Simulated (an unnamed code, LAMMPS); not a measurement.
# A ladder of settings on solid/liquid interface of Al, (111) (240 atoms), part 2 of 2

One fixed geometry of solid/liquid interface of Al, (111) (240 atoms) is solved on a ladder of settings. A setting counts as converged where the r.m.s. difference of forces stays under 1 % of the r.m.s. force.

unnamed code; Kohn-Sham DFT, PBE, PAW (set soft_2), plane waves.

The cell: 240 Al. The starting topology of bonds comes from the classical model. The host structure and its lattice constant were typed by rule, without a check against the phase diagram.

So far. Step 8 (Support functions medium): Forces differ from the reference by 0.35 meV/Å r.m.s., 0.044 % of their size, well within a tolerance of 1 %; the energy by -0.60 meV/atom. Step 9 (Support functions low): Forces differ from the reference by 0.38 meV/Å r.m.s., 0.047 % of their size, well within a tolerance of 1 %; the energy by -0.60 meV/atom.

**11. The reference in detail (continued)**

Valence density in the cb plane at fractional x = 0.238, with atoms of Al within 0.2 Å of it. It is the smooth field of the valence electrons, not physical close to the nuclei.

Ten even steps from '0' (0.04 e/Å³) to '9' (0.37 e/Å³):
```
5543344334543335773113322368875421110000001232
4433234455542223541113422356544432111000001233
4332223567643222442124422244223443222211001233
3332112467764322234455322244324544444332111123
3332112466666422223555322235555555544453211112
3432212342246421112344432345676555422465322122
4543222321114421112344443456776555422466433233
4444333431114321112344445566656656543565543444
4224433453334321112343345665224666655554444455
3223433455543222223343345563112665554333334455
3334433444433333444443333453113655544322233444
2333333444322343345432212234334555554322223333
1122223443322431124431111124555455554432222332
1111123443222431114421000123444455322443323332
1111123443222332125421000124554454211454333333
2111123443212345566431101236775555212454333333
3222223443212345676542111257986555433443333333
3322334543222234566543211358986544443322222222
3333444444322233455434322246776443332211222222
3334542135432233454223421124555443322111122112
2344541124433333454224421112334444432111222212
3445652124433334455444321001223443333222222222
4556665444333445555544210001124421134332332223
3246665443233445554432110011234421124333332223
1114654332234322454321101122344531134322222223
1113544433345311354321001234444543443211111123
3124545555555422576421111345554444432100011123
5555555555655545898643212357764322221000001234
6665455434554456997433322368975321110000001233
```
Columns run along c (16.0 Å, from fractional 0.29 to 0.71 of the cell), rows up along b (10.1 Å). Atoms in or near the plane, at fractional coordinates: Al at (0.29, 0.11), Al at (0.37, 0.75), Al at (0.59, 0.17), Al at (0.43, 0.52), Al at (0.46, 0.94), Al at (0.55, 0.65).

Electrostatic potential energy in the cb plane at fractional x = 0.238, with atoms of Al within 0.2 Å of it. With pseudopotentials it is smooth inside the atoms' cores, unlike the true potential.

Values in units of 1e0 eV, 13 rows by 16 columns, each cell a mean:
```
 5.5  6.9 -5.4 -3.4  7.7  4.4 -5.6 -5.8  7.6 -2.8 -6.4  7.0  9.4  9.7  9.2 -3.1
 5.7  8.4  4.9  1.0  6.5  7.0 -4.4 -1.4  8.1 -4.3 -7.7  4.5  1.6  6.2  9.4  5.5
 5.2  7.7  2.2 -6.2 -1.1  9.0  7.1  4.0  7.4  3.7  1.5  2.5 -9.3 -0.7  8.2  8.6
-7.3  0.6  1.4 -6.6 -1.7  9.2  7.0 -4.4  3.3 -2.6 -4.9  3.1 -6.5  1.8  4.2  4.9
-8.7 -0.2  6.7  2.1  5.8  4.2  5.2  1.1  5.0 -5.7 -6.0  4.4  5.9  7.4  2.4  4.2
 5.1  6.9  5.3  6.4  3.9 -7.2 -2.8  8.2  9.0  1.0 -1.2  3.0 -3.0  5.8  7.0  7.8
 9.4  9.1  5.6  6.8  3.6 -6.5 -3.0  9.0  9.7  6.9  6.2 -2.1 -8.0  1.1  6.1  6.6
 7.9  8.3  5.4  7.9  7.9  2.1  2.0  5.6  9.0  2.3  0.7  2.2 -5.1  4.9  5.3  6.1
 7.3  2.6 -8.1  1.5  8.1  6.7 -6.4 -5.7  8.0  3.5  1.9  6.8  7.1  9.0  7.9  8.6
 5.8  0.0 -7.2 -0.8  7.7  6.3 -5.4 -4.7  8.7  8.8  5.9 -4.0  0.4  7.9  6.8  8.3
-6.7 -0.2  0.0  5.7  1.5 -3.4  4.2  6.7  9.3  8.4  3.6 -5.2 -4.8  7.0  6.2  8.0
-4.3 -2.0  5.3  5.8 -4.8 -8.2  4.0  9.0  8.1  3.4  4.9 -3.9  0.4  8.9  8.8  8.2
-2.9  3.6 -5.4 -3.5  0.8 -4.2 -3.9  0.8  7.5  2.1  5.0  7.6  8.9  9.8  9.5  1.1
```
Columns run along c (16.0 Å, from fractional 0.29 to 0.71 of the cell; values clipped at the 3rd and 97th percentile), rows up along b (10.1 Å). Atoms in or near the plane, at fractional coordinates: Al at (0.29, 0.11), Al at (0.37, 0.75), Al at (0.59, 0.17), Al at (0.43, 0.52), Al at (0.46, 0.94), Al at (0.55, 0.65).

Löwdin charges run from -0.10 to +0.15 e, about a mean that is the spilled charge alone. Among metals such projection charges depend strongly on the orbitals used and are no measure of ionicity. Within 0.4 eV of the Fermi level the largest share is Al p (72 % of the projected weight).

**12. Local order**

These statistics describe the geometry on which the runs were made.

Density 2.44 g/cm³, 18.38 Å³ an atom.

Pair distribution function in bins of 0.2 Å:

| r (Å) | total |
| --- | --- |
| 2.20 | 0.02 |
| 2.40 | 0.55 |
| 2.60 | 1.89 |
| 2.80 | 2.61 |
| 3.00 | 2.23 |
| 3.20 | 1.35 |
| 3.40 | 0.74 |
| 3.60 | 0.65 |
| 3.80 | 0.54 |
| 4.00 | 0.58 |
| 4.20 | 0.60 |
| 4.40 | 0.74 |
| 4.60 | 1.01 |
| 4.80 | 1.17 |
| 5.00 | 1.35 |
| 5.20 | 1.31 |
| 5.40 | 1.15 |
| 5.60 | 1.07 |
| 5.80 | 1.01 |
| 6.00 | 0.89 |
| 6.20 | 0.84 |
| 6.40 | 0.91 |
| 6.60 | 0.89 |
| 6.80 | 0.90 |
| 7.00 | 0.95 |
| 7.20 | 1.02 |
| 7.40 | 1.12 |
| 7.60 | 1.12 |

Bonds by pair of elements; cutoffs follow the first minimum of g(r), held within bounds set by covalent radii, and pairs that aren't listed don't count as bonded:

| pair A-B | cutoff (Å) | bonds | mean length (Å) | spread (Å) | shortest (Å) | B about A | A about B |
| --- | --- | --- | --- | --- | --- | --- | --- |
| Al-Al | 3.75 | 1473 | 3.02 | 0.336 | 2.26 | 12.3 | 12.3 |

How many atoms have how many bonded neighbours:

| element | mean | 10 | 11 | 12 | 13 | 14 | 15 |
| --- | --- | --- | --- | --- | --- | --- | --- |
| Al | 12.3 | 10 | 46 | 86 | 69 | 24 | 5 |

The first maximum of g(r) stands at about 2.87 Å. By these cutoffs 36 % of Al atoms have 12 bonded neighbours.

A closer look about Al73, picked at random: 13 atoms, nearest first, numbered in the order of the input, with positions taken from that point.

| atom | x | y | z | distance (Å) | bonds | Löwdin charge (e) | Fx | Fy | Fz (eV/Å) |
| --- | --- | --- | --- | --- | --- | --- | --- | --- | --- |
| Al73 | 0.00 | 0.00 | 0.00 | 0.00 | 12 | 0.10 | -0.62 | 0.00 | -0.07 |
| Al96 | 2.52 | 0.87 | -0.49 | 2.71 | 12 | -0.02 | 0.94 | -1.72 | -0.02 |
| Al94 | 1.12 | 0.14 | 2.56 | 2.80 | 12 | 0.00 | -0.29 | -1.38 | -0.81 |
| Al47 | -2.32 | -1.66 | -0.47 | 2.89 | 11 | -0.01 | 0.85 | -0.99 | -0.04 |
| Al64 | -1.00 | -0.61 | -2.73 | 2.97 | 12 | 0.00 | 2.10 | -1.69 | 0.16 |
| Al26 | -2.03 | 0.38 | 2.25 | 3.06 | 13 | 0.09 | 0.93 | -1.20 | -0.16 |
| Al58 | 1.13 | 1.27 | -2.56 | 3.07 | 12 | 0.07 | -0.48 | 0.05 | -0.19 |
| Al42 | -1.75 | 2.56 | 0.11 | 3.10 | 12 | 0.06 | 0.46 | 0.10 | -0.38 |
| Al85 | -1.11 | -2.45 | 1.85 | 3.26 | 13 | 0.01 | 0.86 | 0.10 | 0.09 |
| Al91 | 1.38 | 2.97 | -0.16 | 3.28 | 13 | 0.01 | -1.77 | 0.38 | -1.27 |
| Al80 | 1.96 | -2.70 | 1.18 | 3.54 | 12 | 0.09 | -0.57 | 0.32 | 0.53 |
| Al11 | -2.09 | 1.50 | -2.54 | 3.62 | 12 | 0.02 | 0.04 | 1.29 | 0.85 |
| Al48 | -3.58 | 0.48 | -0.27 | 3.62 | 14 | 0.04 | 0.36 | 0.34 | 1.24 |

The column of bonds counts only the pairs Al-Al within 3.75 Å; other neighbours, such as metal atoms beside each other in a compound, aren't counted, and periodic images can show an atom twice.

**13. Summary of results**

```
free energy per atom        : -537.2368 eV/atom
pressure                    : 1.71 GPa
r.m.s. force component      : 0.8047 eV/Å
wall time of the 7 DFT runs : 37 min
```

In words: Tightening the reference moves its forces by 0.020 % with a cutoff of 500 eV, within the tolerance. No finished run tests a denser k-mesh on its own, so convergence there is open, and in a cell without a clear gap sampling can be the largest error. Of the other numerical variants, support functions medium (0.044 %) and support functions low (0.047 %) stay within 1 % of the reference; cutoff 300 eV (1.6 %) and Γ point alone (11 %) lie over 1 %. The change to rPW86 exchange with PBE correlation+rVV10 moves the forces by 21 meV/Å r.m.s. (2.6 %). Differences between support functions and plane waves include what basis error the plane-wave run still has.

65 levels are partly filled, by over 2 % (on the run's k-points), as in a metal. With the cutoffs above, 36 % of Al atoms have 12 bonded neighbours.

**Limits.** The force components of 0.80 eV/Å r.m.s. reflect the temperature of the frame as well as the gap between the generating potential and DFT. The pressure of 1.7 GPa is that of one thermal frame, in which the classical model's bond lengths enter as well as the volume, without the kinetic term.

Measured cost of this study's runs, whether or not they are used above (Al, 240 atoms), on shared hosts:

| program | run | level | k-mesh | cutoff | hardware | wall time |
| --- | --- | --- | --- | --- | --- | --- |
| unnamed code | SCF and DOS | PBE | 2×2×1 | 420 eV | 8 threads of Arm Neoverse V2 | 9.4 min |
| unnamed code | SCF and DOS (altered settings) | PBE | 1×1×1 | 420 eV | 8 threads of Arm Neoverse V2 | 60 s |
| unnamed code | SCF and DOS (altered settings) | PBE | 2×2×1 | 300 eV | 8 threads of Arm Neoverse V2 | 4.1 min |
| unnamed code | SCF and DOS | PBE | 2×2×1 | 500 eV | 8 threads of Arm Neoverse V2 | 11 min |
| unnamed code | SCF and DOS | – | 2×2×1 | 420 eV | 8 threads of Arm Neoverse V2 | 8.9 min |
| unnamed code | SCF | PBE, medium-accuracy support functions | 2×2×1 | 420 eV | 8 threads of Arm Neoverse V2 | 93 s |
| unnamed code | SCF | PBE, low-accuracy support functions | 2×2×1 | 420 eV | 8 threads of Arm Neoverse V2 | 87 s |

[Logs are printed without paths, hosts, clocks, repeated set-up lines and the standing remarks that a program may print on its own settings, such as how far it seeks lower states.]

[Hosts, paths, dates, database ids (printed as entryN), source tags and the programs' standing remarks are cut or masked in the printed files.]
